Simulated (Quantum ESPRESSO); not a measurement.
# W(100), 5 layers: test of the smearing, part 2 of 3

Wanted: the cheapest sound input for W(100), 5 layers, from a series that sets result against time.

Quantum ESPRESSO 7.5; plane-wave DFT, PBE, GBRV ultrasoft pseudopotentials.

So far. Step 2 (SCF with pw.x: mv smearing, 0.01 Ry): Inside the slab this potential holds the local part of the pseudopotentials, which can be repulsive at the nuclei; only its value in the vacuum has a meaning of its own. Step 3 (SCF with pw.x: mv smearing, 0.02 Ry): Counted from each run's own zero (the Fermi level), the vacuum level differs from the first run's by -42 meV.

## 4. Self-consistent run: mv smearing, 0.04 Ry

Contents of c2.in:

```
&control
  prefix = 'c2'
  outdir = './out'
  pseudo_dir = './pseudo'
  calculation = 'scf'
  tprnfor = .true.
/
&system
  ibrav = 0
  nat = 5
  ntyp = 1
  ecutwfc = 40
  ecutrho = 200
  occupations = 'smearing'
  smearing = 'mv'
  degauss = 0.04
  assume_isolated = 'esm'
  esm_bc = 'bc1'
/
&electrons
  conv_thr = 1e-07
  mixing_beta = 0.4
  electron_maxstep = 120
  mixing_mode = 'local-TF'
/
ATOMIC_SPECIES
  W   183.8400  w_pbe_v1.2.uspp.F.UPF
CELL_PARAMETERS angstrom
  3.16000000000000 0.00000000000000 0.00000000000000
  0.00000000000000 3.16000000000000 0.00000000000000
  0.00000000000000 0.00000000000000 22.32000000000000
ATOMIC_POSITIONS crystal
  W   0.000000000000 0.000000000000 -0.141577060932
  W   0.500000000000 0.500000000000 -0.070788530466
  W   0.000000000000 0.000000000000 0.000000000000
  W   0.500000000000 0.500000000000 0.070788530466
  W   0.000000000000 0.000000000000 0.141577060932
K_POINTS automatic
  12 12 1 0 0 0
```

Run with:

```console
OMP_NUM_THREADS=1 mpirun -n 4 pw.x -nk 4 -in c2.in > c2.out
```

The log of the run:

```text
[banner, memory and clock lines left out]
Program PWSCF v.7.5 starts
[...]
Message from routine setup:
[...]
number of electrons       =        70.00
     number of Kohn-Sham states=           42
     kinetic-energy cutoff     =      40.0000  Ry
     charge density cutoff     =     200.0000  Ry
[...]
number of k points=    28  Marzari-Vanderbilt smearing, width (Ry)=  0.0400
[...]
Dense  grid:    71885 G-vectors     FFT dimensions: (  27,  27, 192)
[...]
negative rho (up, down):  3.159E-01 0.000E+00
     Starting wfcs are   65 randomized atomic wfcs
[...]
negative rho (up, down):  3.162E-01 0.000E+00
[...]
estimated scf accuracy    <       1.64146039 Ry
[...]
negative rho (up, down):  3.243E-01 0.000E+00
[...]
estimated scf accuracy    <       0.82263542 Ry
[...]
negative rho (up, down):  3.245E-01 0.000E+00
[...]
estimated scf accuracy    <       0.06444089 Ry
[...]
negative rho (up, down):  3.244E-01 0.000E+00
[...]
estimated scf accuracy    <       0.05838791 Ry
[...]
negative rho (up, down):  3.284E-01 0.000E+00
[...]
estimated scf accuracy    <       0.03408637 Ry
[...]
negative rho (up, down):  3.272E-01 0.000E+00
[...]
estimated scf accuracy    <       0.01007076 Ry
[...]
negative rho (up, down):  3.285E-01 0.000E+00
[...]
estimated scf accuracy    <       0.01144354 Ry
[...]
negative rho (up, down):  3.298E-01 0.000E+00
[...]
estimated scf accuracy    <       0.01128497 Ry
[...]
negative rho (up, down):  3.276E-01 0.000E+00
[...]
estimated scf accuracy    <       0.01180351 Ry
[...]
negative rho (up, down):  3.286E-01 0.000E+00
[...]
estimated scf accuracy    <       0.00132639 Ry
[...]
negative rho (up, down):  3.276E-01 0.000E+00
[...]
estimated scf accuracy    <       0.04442719 Ry
[...]
negative rho (up, down):  3.292E-01 0.000E+00
[...]
estimated scf accuracy    <       0.00207353 Ry
[...]
negative rho (up, down):  3.276E-01 0.000E+00
[...]
estimated scf accuracy    <       0.00366611 Ry
[...]
negative rho (up, down):  3.282E-01 0.000E+00
[...]
estimated scf accuracy    <       0.00022875 Ry
[...]
negative rho (up, down):  3.282E-01 0.000E+00
[...]
estimated scf accuracy    <       0.00069880 Ry
[...]
negative rho (up, down):  3.282E-01 0.000E+00
[...]
estimated scf accuracy    <       0.00063315 Ry
[...]
negative rho (up, down):  3.281E-01 0.000E+00
[...]
estimated scf accuracy    <       0.00065537 Ry
[...]
negative rho (up, down):  3.283E-01 0.000E+00
[...]
estimated scf accuracy    <       0.00022924 Ry
[...]
negative rho (up, down):  3.283E-01 0.000E+00
[...]
estimated scf accuracy    <       0.00005185 Ry
[...]
negative rho (up, down):  3.283E-01 0.000E+00
[...]
estimated scf accuracy    <       0.00001787 Ry
[...]
negative rho (up, down):  3.283E-01 0.000E+00
[...]
estimated scf accuracy    <       0.00002124 Ry
[...]
negative rho (up, down):  3.283E-01 0.000E+00
[...]
estimated scf accuracy    <       0.00000676 Ry
[...]
negative rho (up, down):  3.283E-01 0.000E+00
[...]
estimated scf accuracy    <       0.00000220 Ry
[...]
negative rho (up, down):  3.283E-01 0.000E+00
[...]
estimated scf accuracy    <       0.00000399 Ry
[...]
negative rho (up, down):  3.283E-01 0.000E+00
[...]
estimated scf accuracy    <       0.00000104 Ry
[...]
negative rho (up, down):  3.283E-01 0.000E+00
[...]
estimated scf accuracy    <       0.00000169 Ry
[...]
negative rho (up, down):  3.283E-01 0.000E+00
[...]
estimated scf accuracy    <       0.00000026 Ry
[...]
negative rho (up, down):  3.283E-01 0.000E+00
[...]
the Fermi energy is    -4.2059 ev
!    total energy              =    -795.29779381 Ry
     estimated scf accuracy    <          3.3E-09 Ry
     smearing contrib. (-TS)   =      -0.00364857 Ry
     internal energy E=F+TS    =    -795.29414524 Ry
[...]
one-electron contribution =    8472.52571698 Ry
     hartree contribution      =   -4262.45413124 Ry
     xc contribution           =    -205.75349742 Ry
     ewald contribution        =   -4799.61223356 Ry
     convergence has been achieved in  28 iterations
     negative rho (up, down):  3.283E-01 0.000E+00
[...]
Total force =     0.117488     Total SCF correction =     0.000208
[...]
```

Elapsed: 1.9 min, on 4 MPI ranks of Arm Neoverse V2, shared host; peak memory 0.89 GiB; 7.4 min of CPU time.

Read from the output:

| Quantity | Value |
| --- | --- |
| free energy | -10820.5777 eV |
| Fermi energy | -4.206 eV |
| vacuum line at the lower end of the cell, over the Fermi level | 4.206 eV |
| vacuum line at the upper end of the cell, over the Fermi level | 4.206 eV |

The program's own clock; routines nest. Time by routine:

| routine | wall time (s) | calls |
| --- | --- | --- |
| PWSCF | 111.1 | 1 |
| electrons | 108.5 | 1 |
| c_bands | 85.48 | 28 |
| cegterg | 74.67 | 196 |
| h_psi | 45.93 | 1569 |
| fftw | 32.06 | 56404 |
| vloc_psi | 30.87 | 1569 |
| sum_band | 12.21 | 28 |
| calbec | 9.91 | 1793 |
| add_vuspsi | 7.52 | 1569 |
| s_psi | 7.4 | 1569 |
| h_psi:calbec | 7.33 | 1569 |
| mix_rho | 5.7 | 28 |
| newd | 3.74 | 29 |

Counted from each run's own zero (the Fermi level), the vacuum level differs from the first run's by -62 meV.

## 5. Self-consistent run: mp smearing, 0.02 Ry

c3.in, as its differences from the input of step 4:

```diff
@@ -1,3 +1,3 @@
 &control
-  prefix = 'c2'
+  prefix = 'c3'
   outdir = './out'
@@ -14,4 +14,4 @@
   occupations = 'smearing'
-  smearing = 'mv'
-  degauss = 0.04
+  smearing = 'mp'
+  degauss = 0.02
   assume_isolated = 'esm'
```

Run with:

```console
OMP_NUM_THREADS=1 mpirun -n 4 pw.x -nk 4 -in c3.in > c3.out
```

The log of the run:

```text
[banner, memory and clock lines left out]
Program PWSCF v.7.5 starts
[...]
Message from routine setup:
[...]
number of electrons       =        70.00
     number of Kohn-Sham states=           42
     kinetic-energy cutoff     =      40.0000  Ry
     charge density cutoff     =     200.0000  Ry
[...]
number of k points=    28  Methfessel-Paxton smearing, width (Ry)=  0.0200
[...]
Dense  grid:    71885 G-vectors     FFT dimensions: (  27,  27, 192)
[...]
negative rho (up, down):  3.159E-01 0.000E+00
     Starting wfcs are   65 randomized atomic wfcs
[...]
negative rho (up, down):  3.162E-01 0.000E+00
[...]
estimated scf accuracy    <       1.56451999 Ry
[...]
negative rho (up, down):  3.243E-01 0.000E+00
[...]
estimated scf accuracy    <       0.79421452 Ry
[...]
negative rho (up, down):  3.249E-01 0.000E+00
[...]
estimated scf accuracy    <       0.06042700 Ry
[...]
negative rho (up, down):  3.248E-01 0.000E+00
[...]
estimated scf accuracy    <       0.06855766 Ry
[...]
negative rho (up, down):  3.276E-01 0.000E+00
[...]
estimated scf accuracy    <       0.03863826 Ry
[...]
negative rho (up, down):  3.275E-01 0.000E+00
[...]
estimated scf accuracy    <       0.02177669 Ry
[...]
negative rho (up, down):  3.285E-01 0.000E+00
[...]
estimated scf accuracy    <       0.01485415 Ry
[...]
negative rho (up, down):  3.284E-01 0.000E+00
[...]
estimated scf accuracy    <       0.00629513 Ry
[...]
negative rho (up, down):  3.269E-01 0.000E+00
[...]
estimated scf accuracy    <       0.00880020 Ry
[...]
negative rho (up, down):  3.274E-01 0.000E+00
[...]
estimated scf accuracy    <       0.00281896 Ry
[...]
negative rho (up, down):  3.278E-01 0.000E+00
[...]
estimated scf accuracy    <       0.01549757 Ry
[...]
negative rho (up, down):  3.284E-01 0.000E+00
[...]
estimated scf accuracy    <       0.00514967 Ry
[...]
negative rho (up, down):  3.280E-01 0.000E+00
[...]
estimated scf accuracy    <       0.00012805 Ry
[...]
negative rho (up, down):  3.278E-01 0.000E+00
[...]
estimated scf accuracy    <       0.00006126 Ry
[...]
negative rho (up, down):  3.284E-01 0.000E+00
[...]
estimated scf accuracy    <       0.00002954 Ry
[...]
negative rho (up, down):  3.284E-01 0.000E+00
[...]
estimated scf accuracy    <       0.00003377 Ry
[...]
negative rho (up, down):  3.284E-01 0.000E+00
[...]
estimated scf accuracy    <       0.00002320 Ry
[...]
negative rho (up, down):  3.283E-01 0.000E+00
[...]
estimated scf accuracy    <       0.00001153 Ry
[...]
negative rho (up, down):  3.283E-01 0.000E+00
[...]
estimated scf accuracy    <       0.00000473 Ry
[...]
negative rho (up, down):  3.283E-01 0.000E+00
[...]
estimated scf accuracy    <       0.00000035 Ry
[...]
negative rho (up, down):  3.283E-01 0.000E+00
[...]
estimated scf accuracy    <       0.00000018 Ry
[...]
negative rho (up, down):  3.282E-01 0.000E+00
[...]
estimated scf accuracy    <       0.00000014 Ry
[...]
negative rho (up, down):  3.282E-01 0.000E+00
[...]
estimated scf accuracy    <       0.00000025 Ry
[...]
negative rho (up, down):  3.283E-01 0.000E+00
[...]
the Fermi energy is    -4.2455 ev
!    total energy              =    -795.29676657 Ry
     estimated scf accuracy    <       0.00000007 Ry
     smearing contrib. (-TS)   =      -0.00115034 Ry
     internal energy E=F+TS    =    -795.29561623 Ry
[...]
one-electron contribution =    8472.69911571 Ry
     hartree contribution      =   -4262.63066243 Ry
     xc contribution           =    -205.75183594 Ry
     ewald contribution        =   -4799.61223356 Ry
     convergence has been achieved in  24 iterations
     negative rho (up, down):  3.283E-01 0.000E+00
[...]
Total force =     0.112735     Total SCF correction =     0.002007
[...]
```

Wall time 98 s (4 MPI ranks); peak memory 0.89 GiB.

This step gave:

```
free energy                                                    : -10820.5637 eV
Fermi energy                                                   : -4.245 eV
vacuum line at the lower end of the cell, over the Fermi level : 4.245 eV
vacuum line at the upper end of the cell, over the Fermi level : 4.245 eV
```

The program's own clock; routines nest. Time by routine:

| routine | wall time (s) | calls |
| --- | --- | --- |
| PWSCF | 97.36 | 1 |
| electrons | 94.79 | 1 |
| c_bands | 75.37 | 24 |
| cegterg | 64.78 | 168 |
| h_psi | 40.04 | 1298 |
| fftw | 28.06 | 48810 |
| vloc_psi | 27.03 | 1298 |
| sum_band | 10.46 | 24 |
| calbec | 8.6 | 1494 |
| add_vuspsi | 6.48 | 1298 |
| s_psi | 6.39 | 1298 |
| h_psi:calbec | 6.33 | 1298 |
| mix_rho | 4.63 | 24 |
| newd | 3.19 | 25 |

Counted from each run's own zero (the Fermi level), the vacuum level differs from the first run's by -23 meV.

## 6. SCF with pw.x: gaussian smearing, 0.01 Ry

c4.in, as its differences from the input of step 5:

```diff
@@ -1,3 +1,3 @@
 &control
-  prefix = 'c3'
+  prefix = 'c4'
   outdir = './out'
@@ -14,4 +14,4 @@
   occupations = 'smearing'
-  smearing = 'mp'
-  degauss = 0.02
+  smearing = 'gaussian'
+  degauss = 0.01
   assume_isolated = 'esm'
```

Run with:

```console
OMP_NUM_THREADS=1 mpirun -n 4 pw.x -nk 4 -in c4.in > c4.out
```

The log of the run:

```text
[banner, memory and clock lines left out]
Program PWSCF v.7.5 starts
[...]
Message from routine setup:
[...]
number of electrons       =        70.00
     number of Kohn-Sham states=           42
     kinetic-energy cutoff     =      40.0000  Ry
     charge density cutoff     =     200.0000  Ry
[...]
number of k points=    28  Gaussian smearing, width (Ry)=  0.0100
[...]
Dense  grid:    71885 G-vectors     FFT dimensions: (  27,  27, 192)
[...]
negative rho (up, down):  3.159E-01 0.000E+00
     Starting wfcs are   65 randomized atomic wfcs
[...]
negative rho (up, down):  3.162E-01 0.000E+00
[...]
estimated scf accuracy    <       1.57062473 Ry
[...]
negative rho (up, down):  3.244E-01 0.000E+00
[...]
estimated scf accuracy    <       0.80213293 Ry
[...]
negative rho (up, down):  3.246E-01 0.000E+00
[...]
estimated scf accuracy    <       0.05909221 Ry
[...]
negative rho (up, down):  3.246E-01 0.000E+00
[...]
estimated scf accuracy    <       0.05678449 Ry
[...]
negative rho (up, down):  3.271E-01 0.000E+00
[...]
estimated scf accuracy    <       0.03704836 Ry
[...]
negative rho (up, down):  3.275E-01 0.000E+00
[...]
estimated scf accuracy    <       0.02209520 Ry
[...]
negative rho (up, down):  3.286E-01 0.000E+00
[...]
estimated scf accuracy    <       0.00961216 Ry
[...]
negative rho (up, down):  3.274E-01 0.000E+00
[...]
estimated scf accuracy    <       0.00625419 Ry
[...]
negative rho (up, down):  3.298E-01 0.000E+00
[...]
estimated scf accuracy    <       0.00429292 Ry
[...]
negative rho (up, down):  3.286E-01 0.000E+00
[...]
estimated scf accuracy    <       0.00444884 Ry
[...]
negative rho (up, down):  3.288E-01 0.000E+00
[...]
estimated scf accuracy    <       0.00053736 Ry
[...]
negative rho (up, down):  3.285E-01 0.000E+00
[...]
estimated scf accuracy    <       0.00045840 Ry
[...]
negative rho (up, down):  3.273E-01 0.000E+00
[...]
estimated scf accuracy    <       0.00026605 Ry
[...]
negative rho (up, down):  3.282E-01 0.000E+00
[...]
estimated scf accuracy    <       0.00056668 Ry
[...]
negative rho (up, down):  3.283E-01 0.000E+00
[...]
estimated scf accuracy    <       0.00000873 Ry
[...]
negative rho (up, down):  3.283E-01 0.000E+00
[...]
estimated scf accuracy    <       0.00005905 Ry
[...]
negative rho (up, down):  3.283E-01 0.000E+00
[...]
estimated scf accuracy    <       0.00000203 Ry
[...]
negative rho (up, down):  3.283E-01 0.000E+00
[...]
estimated scf accuracy    <       0.00000144 Ry
[...]
negative rho (up, down):  3.283E-01 0.000E+00
[...]
estimated scf accuracy    <       0.00000079 Ry
[...]
negative rho (up, down):  3.283E-01 0.000E+00
[...]
estimated scf accuracy    <       0.00000041 Ry
[...]
negative rho (up, down):  3.283E-01 0.000E+00
[...]
estimated scf accuracy    <       0.00000012 Ry
[...]
negative rho (up, down):  3.283E-01 0.000E+00
[...]
the Fermi energy is    -4.2539 ev
!    total energy              =    -795.29856899 Ry
     estimated scf accuracy    <       0.00000003 Ry
     smearing contrib. (-TS)   =      -0.00436542 Ry
     internal energy E=F+TS    =    -795.29420357 Ry
[...]
one-electron contribution =    8472.73762114 Ry
     hartree contribution      =   -4262.66859745 Ry
     xc contribution           =    -205.75099370 Ry
     ewald contribution        =   -4799.61223356 Ry
     convergence has been achieved in  22 iterations
     negative rho (up, down):  3.283E-01 0.000E+00
[...]
Total force =     0.112547     Total SCF correction =     0.001307
[...]
```

Elapsed: 92 s, on 4 MPI ranks; peak memory 0.88 GiB; 6.1 min of CPU time.

This step gave:

| Item | Value |
| --- | --- |
| free energy | -10820.5883 eV |
| energy at zero smearing | -10820.5586 eV |
| Fermi energy | -4.254 eV |
| vacuum line at the lower end of the cell, over the Fermi level | 4.254 eV |
| vacuum line at the upper end of the cell, over the Fermi level | 4.254 eV |

The program's own clock; routines nest. Time by routine:

| routine | wall time (s) | calls |
| --- | --- | --- |
| PWSCF | 91.69 | 1 |
| electrons | 89.05 | 1 |
| c_bands | 71.23 | 22 |
| cegterg | 62.24 | 154 |
| h_psi | 38.25 | 1241 |
| fftw | 26.63 | 46216 |
| vloc_psi | 25.82 | 1241 |
| sum_band | 9.63 | 22 |
| calbec | 8.16 | 1423 |
| add_vuspsi | 6.2 | 1241 |
| s_psi | 6.11 | 1241 |
| h_psi:calbec | 6.05 | 1241 |
| mix_rho | 4.23 | 22 |
| newd | 2.92 | 23 |

Counted from each run's own zero (the Fermi level), the vacuum level differs from the first run's by -14 meV.

## 7. SCF with pw.x: gaussian smearing, 0.03 Ry

c5.in, as its differences from the input of step 6:

```diff
@@ -1,3 +1,3 @@
 &control
-  prefix = 'c4'
+  prefix = 'c5'
   outdir = './out'
@@ -15,3 +15,3 @@
   smearing = 'gaussian'
-  degauss = 0.01
+  degauss = 0.03
   assume_isolated = 'esm'
```

Run with:

```console
OMP_NUM_THREADS=1 mpirun -n 4 pw.x -nk 4 -in c5.in > c5.out
```

The log of the run:

```text
[banner, memory and clock lines left out]
Program PWSCF v.7.5 starts
[...]
Message from routine setup:
[...]
number of electrons       =        70.00
     number of Kohn-Sham states=           42
     kinetic-energy cutoff     =      40.0000  Ry
     charge density cutoff     =     200.0000  Ry
[...]
number of k points=    28  Gaussian smearing, width (Ry)=  0.0300
[...]
Dense  grid:    71885 G-vectors     FFT dimensions: (  27,  27, 192)
[...]
negative rho (up, down):  3.159E-01 0.000E+00
     Starting wfcs are   65 randomized atomic wfcs
[...]
negative rho (up, down):  3.162E-01 0.000E+00
[...]
estimated scf accuracy    <       1.62579567 Ry
[...]
negative rho (up, down):  3.241E-01 0.000E+00
[...]
estimated scf accuracy    <       0.79559691 Ry
[...]
negative rho (up, down):  3.247E-01 0.000E+00
[...]
estimated scf accuracy    <       0.06337181 Ry
[...]
negative rho (up, down):  3.247E-01 0.000E+00
[...]
estimated scf accuracy    <       0.06520051 Ry
[...]
negative rho (up, down):  3.283E-01 0.000E+00
[...]
estimated scf accuracy    <       0.03885040 Ry
[...]
negative rho (up, down):  3.277E-01 0.000E+00
[...]
estimated scf accuracy    <       0.01255117 Ry
[...]
negative rho (up, down):  3.272E-01 0.000E+00
[...]
estimated scf accuracy    <       0.00649153 Ry
[...]
negative rho (up, down):  3.283E-01 0.000E+00
[...]
estimated scf accuracy    <       0.00977680 Ry
[...]
negative rho (up, down):  3.287E-01 0.000E+00
[...]
estimated scf accuracy    <       0.00522630 Ry
[...]
negative rho (up, down):  3.273E-01 0.000E+00
[...]
estimated scf accuracy    <       0.00209729 Ry
[...]
negative rho (up, down):  3.295E-01 0.000E+00
[...]
estimated scf accuracy    <       0.00216712 Ry
[...]
negative rho (up, down):  3.282E-01 0.000E+00
[...]
estimated scf accuracy    <       0.00146213 Ry
[...]
negative rho (up, down):  3.287E-01 0.000E+00
[...]
estimated scf accuracy    <       0.00033006 Ry
[...]
negative rho (up, down):  3.282E-01 0.000E+00
[...]
estimated scf accuracy    <       0.00001772 Ry
[...]
negative rho (up, down):  3.284E-01 0.000E+00
[...]
estimated scf accuracy    <       0.00001700 Ry
[...]
negative rho (up, down):  3.283E-01 0.000E+00
[...]
estimated scf accuracy    <       0.00000777 Ry
[...]
negative rho (up, down):  3.283E-01 0.000E+00
[...]
estimated scf accuracy    <       0.00000190 Ry
[...]
negative rho (up, down):  3.283E-01 0.000E+00
[...]
estimated scf accuracy    <       0.00000015 Ry
[...]
negative rho (up, down):  3.283E-01 0.000E+00
[...]
the Fermi energy is    -4.2451 ev
!    total energy              =    -795.31467590 Ry
     estimated scf accuracy    <       0.00000005 Ry
     smearing contrib. (-TS)   =      -0.03438662 Ry
     internal energy E=F+TS    =    -795.28028928 Ry
[...]
one-electron contribution =    8472.74467507 Ry
     hartree contribution      =   -4262.65932861 Ry
     xc contribution           =    -205.75340218 Ry
     ewald contribution        =   -4799.61223356 Ry
     convergence has been achieved in  19 iterations
     negative rho (up, down):  3.283E-01 0.000E+00
[...]
Total force =     0.112378     Total SCF correction =     0.000157
[...]
```

Run time: 84 s. Hardware: 4 MPI ranks; peak memory 0.89 GiB; 5.6 min of CPU time.

Numbers from this step:

| Item | Value |
| --- | --- |
| free energy | -10820.8074 eV |
| energy at zero smearing | -10820.5735 eV |
| Fermi energy | -4.245 eV |
| vacuum line at the lower end of the cell, over the Fermi level | 4.245 eV |
| vacuum line at the upper end of the cell, over the Fermi level | 4.245 eV |

The program's own clock; routines nest. Time by routine:

| routine | wall time (s) | calls |
| --- | --- | --- |
| PWSCF | 83.42 | 1 |
| electrons | 80.83 | 1 |
| c_bands | 65.71 | 19 |
| cegterg | 57.58 | 133 |
| h_psi | 35.15 | 1192 |
| fftw | 24.28 | 42144 |
| vloc_psi | 23.74 | 1192 |
| sum_band | 8.18 | 19 |
| calbec | 7.39 | 1353 |
| add_vuspsi | 5.7 | 1192 |
| s_psi | 5.6 | 1192 |
| h_psi:calbec | 5.54 | 1192 |
| mix_rho | 3.51 | 19 |
| newd | 2.55 | 20 |

Counted from each run's own zero (the Fermi level), the vacuum level differs from the first run's by -23 meV.

(Part 2 of 3 ends here.)

[Logs are printed without paths, hosts, clocks, repeated set-up lines and the standing remarks that a program may print on its own settings, such as how far it seeks lower states.]

[Hosts, paths, dates, database ids (printed as entryN), source tags and the programs' standing remarks are cut or masked in the printed files.]

[Maps of the electrostatic potential energy from the unnamed code leave out the sawtooth potential of an applied field or a dipole correction, so their vacuum need not be flat; planar profiles and work functions include it.]
